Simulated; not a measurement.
# One crystal, many levels of theory: Ge2As4W (MoSi2N4-type monolayer), part 2 of 2

What gap does each level of theory give for Ge2As4W (MoSi2N4-type monolayer), and in what time?

Density functionals, hybrids and G0W0, plane waves, PAW. Known limits of the many-body steps: finite bands, screening cutoff and k mesh; no spin-orbit coupling in G0W0; screening cutoff under 40 eV in some runs; crude mesh.

So far. Step 5 (HSE06 on the 6×6×1 mesh): Over mesh and listed points the gap is 0.701 eV, direct, at k = (0.333, 0.333, 0.000). HSE06 against LDA: 0.701 − 0.447 = +0.254 eV, with the same mesh, files and cutoff, and both edges at the same k points. The program's warnings for this run: metallic iterate. Step 6 (PBE0 on the 6×6×1 mesh): Over mesh and listed points the gap is 1.263 eV, direct, at k = (0.333, 0.333, 0.000).

In doubt: masses and optical values from hybrid runs of this build are listed as unsure (step 8), which bears on the screening that GW takes from such a start.

### 7. G0W0@LDA, 6×6×1 mesh, 580 empty bands, screening to 65 eV, PAW set soft_1 files

G0W0 replaces the xc potential by a self-energy built once from the orbitals of the start. Levels are corrected in the window of bands that the input names, at points of the mesh.

This step: G0W0 on LDA, plane waves, PAW; PAW set soft_1.

Contents of input.yaml:

```yaml
crystal:
  lattice:
    - [3.6098771035, 0.0, 0.0]
    - [-1.8049385518, 3.1262452762, 0.0]
    - [0.0, 0.0, 43.2]
  atoms:
    - { symbol: W, position: [0.0, 0.0, 0.5] }
    - { symbol: As, position: [0.3333333333, 0.6666666667, 0.5335697027] }
    - { symbol: As, position: [0.3333333333, 0.6666666667, 0.4664302973] }
    - { symbol: Ge, position: [0.3333333333, 0.6666666667, 0.5889312921] }
    - { symbol: Ge, position: [0.3333333333, 0.6666666667, 0.4110687079] }
    - { symbol: As, position: [0.6666666667, 0.3333333333, 0.6157689906] }
    - { symbol: As, position: [0.6666666667, 0.3333333333, 0.3842310094] }
  periodic: [true, true, false]
kpoints:
  mp_grid: { grid: [6, 6, 1] }
hamiltonian:
  xc: lda
  pseudopotentials: { kind: paw, paw: { folder: soft_1 }, xc_functional: pbe }
scf:
  occupations: { method: fixed }
  convergence: { dr2_threshold: 1.0e-10 }
gw:
  n_empty_bands: 580
  ecut_chi: 65.0
  qp_bands: [v2, c2]
  qp_kpoints: band_edges
  screening: { model: contour_deformation }
```

Run with:

```bash
dft run input.yaml --threads 8 --pin off --max-ram 17510MiB --backend cpu --events-out ev --progress --plain --runs-dir out
```

Numbers of over 12 decimals in the logs are rounded to 6 here.

The program printed:

```text
[...]
Crystal: 7 atoms, lattice volume = 487.528 Å³
Basis set: ecut = 420 eV, 9409 PW (Γ)
Bands: 62, of which v1, the nominal top of the filled ones, is band 51 counted from 1 (50 counted from 0)
Symmetry: 12 space group operations
[...]
k-points: 7 of 36 (time reversal used)
[...]
5    53     -3.6072   -14.1615    -3.9123   -18.9348  0.6247    -3.0243    -2.7461  root ?
     6    50     -6.8959   -15.4535     1.7133   -13.6386  0.6550    -6.9992    -6.9974  root
     6    51     -5.0552   -18.4434     0.0591   -18.7473  0.6606    -4.7058    -4.6922  root
     6    52     -4.6086   -14.9503    -3.2094   -18.6559  0.6555    -4.0625    -4.1125  root ?
     6    53     -4.2496   -12.3610    -3.3002   -16.5187  0.6783    -3.6368    -3.3921  root ?
[key lines of the parts left out:]
SCF converged after 14 iterations
Free energy (F): -37656.297058 eV
Fermi energy:    -5.055202 eV
```

It took 10 min on 8 threads of Arm Neoverse V2, shared host; peak memory 15 GiB.

This step gave:

| Quantity | Value |
| --- | --- |
| bands summed | 631 |
| plane waves in the screening matrix | 615 |
| G0W0 gap over the corrected points | 0.5798 eV |
| k of the valence top | 0.3333, 0.3333, 0 |
| k of the conduction bottom | 0.3333, 0.3333, 0 |
| starting gap on the mesh | 0.4466 eV |
| Z at the valence top | 0.6606 |
| Z at the conduction bottom | 0.6555 |
| least direct G0W0 gap over the corrected points | 0.5798 eV |

Over 6 of 7 irreducible mesh points the G0W0 gap is 0.580 eV, direct, at k = (0.333, 0.333, 0.000). The LDA gap of this run on the mesh is 0.447 eV. The two states that bound the G0W0 gap lie that far apart at the start, so the correction of the gap is 0.580 − 0.447 = +0.133 eV. The program's warnings for this run: metallic iterate. The program marks 12 of the 24 corrected levels as in doubt (energies apart, Σc rises), among them the conduction bottom.

### 8. G0W0@HSE06, 6×6×1 mesh, 269 empty bands, screening to 39 eV, PAW set soft_1 files

This step: G0W0 on HSE06, plane waves, PAW; PAW set soft_1.

Changes to input.yaml since step 7:

```diff
@@ -17,10 +17,9 @@
 hamiltonian:
-  xc: lda
-  pseudopotentials: { kind: paw, paw: { folder: soft_1 }, xc_functional: pbe }
+  xc: hse06
+  pseudopotentials: { kind: paw, paw: { folder: soft_1 } }
 scf:
   occupations: { method: fixed }
-  convergence: { dr2_threshold: 1.0e-10 }
 gw:
-  n_empty_bands: 580
-  ecut_chi: 65.0
+  n_empty_bands: 269
+  ecut_chi: 39.0
   qp_bands: [v2, c2]
```

The program printed:

```text
[...]
Crystal: 7 atoms, lattice volume = 487.528 Å³
Basis set: ecut = 420 eV, 9409 PW (Γ)
Bands: 62, of which v1, the nominal top of the filled ones, is band 51 counted from 1 (50 counted from 0)
Symmetry: 12 space group operations
[...]
k-points: 7 of 36 (time reversal used)
[...]
1    53     -2.3925   -10.2969    -3.4507   -14.1097  0.7305    -2.0115    -2.0304  root
[...]
5    53     -3.0861   -13.7276    -3.6854   -17.8607  0.7030    -2.6003    -2.6384  root
     6    50     -7.2834   -15.4473     1.9027   -13.7597  0.7087    -7.0719    -7.0684  root
     6    51     -5.0563   -18.3120     0.3802   -18.4013  0.7139    -4.5990    -4.5867  root
     6    52     -4.3550   -14.8140    -2.7235   -18.0483  0.7100    -3.7889    -3.8441  root ?
     6    53     -3.7304   -11.9914    -3.2077   -15.6678  0.7284    -3.2240    -3.2617  root
[key lines of the parts left out:]
Free energy (F): -38407.399764 eV
Fermi energy:    -5.056288 eV
```

Run time: 6.6 min. Hardware: 8 threads; peak memory 9.8 GiB.

This step gave:

```yaml
bands_summed: 320
plane_waves_in_the_screening_matrix: 253
g0w0_gap_over_the_corrected_points: 0.7426 eV
k_of_the_valence_top: 0.3333, 0.3333, 0
k_of_the_conduction_bottom: 0.3333, 0.3333, 0
starting_gap_on_the_mesh: 0.7013 eV
z_at_the_valence_top: 0.7139
z_at_the_conduction_bottom: 0.7100
least_direct_g0w0_gap_over_the_corrected_points: 0.7426 eV
```

Over 5 of 7 irreducible mesh points the G0W0 gap is 0.743 eV, direct, at k = (0.333, 0.333, 0.000). The HSE06 gap of this run on the mesh is 0.701 eV. The two states that bound the G0W0 gap lie that far apart at the start, so the correction of the gap is 0.743 − 0.701 = +0.042 eV. G0W0@HSE06 against G0W0@LDA with 320 bands (a further run, in the table below): 0.743 − 0.794 = −0.051 eV, with the same mesh, files and cutoffs, and both edges at the same k points. The program doubts an edge level of G0W0@LDA with 320 bands (6×6×1, soft_1 PAW). The program doubts an edge level of G0W0@HSE06 with 320 bands (6×6×1, soft_1 PAW). The program's warnings for this run: metallic iterate. The program marks 1 of the 20 corrected levels as in doubt (Σc rises), among them the conduction bottom.

### 9. All levels together

Each gap is the least one over the points named; times are wall times on shared hosts, not benchmarks. A G0W0 time includes the run's own self-consistent start. Runs with listed points see these and the mesh alone, so an edge that moves elsewhere is missed. Rows marked * are further runs, not shown as steps, whose inputs differ from the G0W0 step on the same start in the columns given; solver thresholds can differ too. Rows marked ? have an edge level that the program doubts.

```csv
level,mesh,"files, cutoff","bands summed, screening",points,gap (eV),valence top,conduction bottom,least direct gap (eV),time
LDA,6×6×1,"soft_1 PAW, 420 eV",-,mesh and path,0.447,"(0.333, 0.333, 0.000)","(0.333, 0.333, 0.000)",0.447,9.8 s
LDA+SOC,9×9×1,"soft_1 PAW, 420 eV",-,mesh and path,0.165,"(0.333, 0.333, 0.000)","(0.333, 0.333, 0.000)",0.165,1.9 min
r2SCAN,9×9×1,"soft_1 PAW, 500 eV",-,mesh and listed points,0.528,"(0.333, 0.333, 0.000)","(0.333, 0.333, 0.000)",0.528,14 s
HSE06,6×6×1,"soft_1 PAW, 420 eV",-,mesh and listed points,0.701,"(0.333, 0.333, 0.000)","(0.333, 0.333, 0.000)",0.701,1.9 min
PBE0,6×6×1,"soft_1 PAW, 420 eV",-,mesh and listed points,1.263,"(0.333, 0.333, 0.000)","(0.333, 0.333, 0.000)",1.263,1.8 min
G0W0@LDA*?,6×6×1,"soft_1 PAW, 420 eV","146, 19.5 eV",5 of 7 irreducible mesh points,0.744,"(0.333, 0.333, 0.000)","(0.333, 0.333, 0.000)",0.744,45 s
G0W0@LDA*?,6×6×1,"soft_1 PAW, 420 eV","320, 39 eV",5 of 7 irreducible mesh points,0.794,"(0.333, 0.333, 0.000)","(0.333, 0.333, 0.000)",0.794,2.1 min
G0W0@LDA?,6×6×1,"soft_1 PAW, 420 eV","631, 65 eV",6 of 7 irreducible mesh points,0.580,"(0.333, 0.333, 0.000)","(0.333, 0.333, 0.000)",0.580,10 min
G0W0@LDA*?,3×3×1,"soft_1 PAW, 420 eV","320, 39 eV",all 3 irreducible mesh points,0.208,"(0.333, 0.333, 0.000)","(0.333, 0.333, 0.000)",0.208,33 s
G0W0@HSE06?,6×6×1,"soft_1 PAW, 420 eV","320, 39 eV",5 of 7 irreducible mesh points,0.743,"(0.333, 0.333, 0.000)","(0.333, 0.333, 0.000)",0.743,6.6 min
```

### 10. Results

* LDA, over mesh and path: 0.447 eV
* LDA+SOC, over mesh and path: 0.165 eV
* r2SCAN, over mesh and listed points: 0.528 eV
* HSE06, over mesh and listed points: 0.701 eV
* PBE0, over mesh and listed points: 1.263 eV
* G0W0@LDA (631 bands, 6×6×1), over 6 of 7 irreducible mesh points: 0.580 eV
* G0W0@HSE06, over 5 of 7 irreducible mesh points: 0.743 eV
* known limits: finite bands, screening cutoff and k mesh; no spin-orbit coupling in G0W0; screening cutoff under 40 eV in some runs; crude mesh

**Reading.** The rows run from 0.165 eV (LDA+SOC) to 1.263 eV (PBE0). They differ in mesh, plane-wave cutoff, bands and screening cutoff of G0W0 and the points over which the gap was sought as well as in level, so only pairs that share these are like for like. HSE06 against LDA: 0.701 − 0.447 = +0.254 eV, with the same mesh, files and cutoff, and both edges at the same k points. PBE0 against HSE06: 1.263 − 0.701 = +0.562 eV, with the same mesh, files and cutoff, and both edges at the same k points. G0W0@HSE06 against G0W0@LDA with 320 bands: 0.743 − 0.794 = −0.051 eV, with the same mesh, files and cutoffs, and both edges at the same k points. The program doubts an edge level of G0W0@LDA with 320 bands (6×6×1, soft_1 PAW). The program doubts an edge level of G0W0@HSE06 with 320 bands (6×6×1, soft_1 PAW). G0W0@LDA (631 bands, 6×6×1) moves the gap of its own start on the mesh by 0.580 − 0.447 = +0.133 eV, between the same two levels. Both edges that LDA shows over mesh and path lie at k points where levels were corrected. Levels at other points were not corrected, so a lower G0W0 gap elsewhere in the zone is not ruled out. G0W0@HSE06 moves the gap of its own start on the mesh by 0.743 − 0.701 = +0.042 eV, between the same two levels. Both edges that HSE06 shows over mesh and listed points lie at k points where levels were corrected. Levels at other points were not corrected, so a lower G0W0 gap elsewhere in the zone is not ruled out. What spin-orbit coupling does to the G0W0 levels was not computed, so no sum with the G0W0 gap is formed. For G0W0@LDA: from 146 bands and 19.5 eV to 631 bands and 65 eV the gap moves by 0.580 − 0.744 = −0.164 eV (rung by rung 0.744, 0.794, 0.580 eV); bands and screening cutoff rise together, so their parts are not told apart. An edge row is in doubt in the runs with 146, 320 and 631 bands, so no limit is drawn and it is not known. The other G0W0 rows are shown at one basis each (320 bands), so their distance from the limit is not known here. With the 3×3×1 mesh in place of the 6×6×1 mesh and all else as in the G0W0@LDA row with 320 bands, the gap differs by 0.208 − 0.794 = −0.586 eV, and that of the start by 0.388 − 0.447 = −0.059 eV. The program doubts an edge level of G0W0@LDA with 320 bands (3×3×1, soft_1 PAW). The program doubts an edge level of G0W0@LDA with 320 bands (6×6×1, soft_1 PAW). For G0W0@LDA (631 bands, 6×6×1): the program's warnings for this run: metallic iterate. The program marks 12 of the 24 corrected levels as in doubt (energies apart, Σc rises), among them the conduction bottom. For G0W0@HSE06: the program's warnings for this run: metallic iterate. The program marks 1 of the 20 corrected levels as in doubt (Σc rises), among them the conduction bottom. For the further run with 146 bands on the 6×6×1 mesh, the program warns: metallic iterate. For the further run with 320 bands on the 6×6×1 mesh, the program warns: metallic iterate. For the further run with 320 bands on the 3×3×1 mesh, the program warns: metallic iterate. The G0W0 runs are scalar-relativistic. G0W0 is shown with one set of atomic data (soft_1 PAW), so the error from the files is not known here. A screening cutoff under 40 eV is crude: G0W0@HSE06 with 320 bands at 39 eV, G0W0@LDA with 146 bands at 19.5 eV and G0W0@LDA with 320 bands at 39 eV. The 3×3×1 mesh is crude for this cell: the images of its supercell lie only 11 Å apart.

[Paths, hosts, dates, memory and timing lines, banners, echoed tables and standing remarks are left out of the program output.]

[Logs are printed without paths, hosts, clocks, repeated set-up lines and the standing remarks that a program may print on its own settings, such as how far it seeks lower states.]

[Runs of the session that timed out or met a known fault of the program may be left out.]

[Cells called generated may have been cut or substituted from an entry of the Crystallography Open Database or the Materials Project.]

[Hosts, paths, dates, database ids (printed as entryN), source tags and the programs' standing remarks are cut or masked in the printed files.]
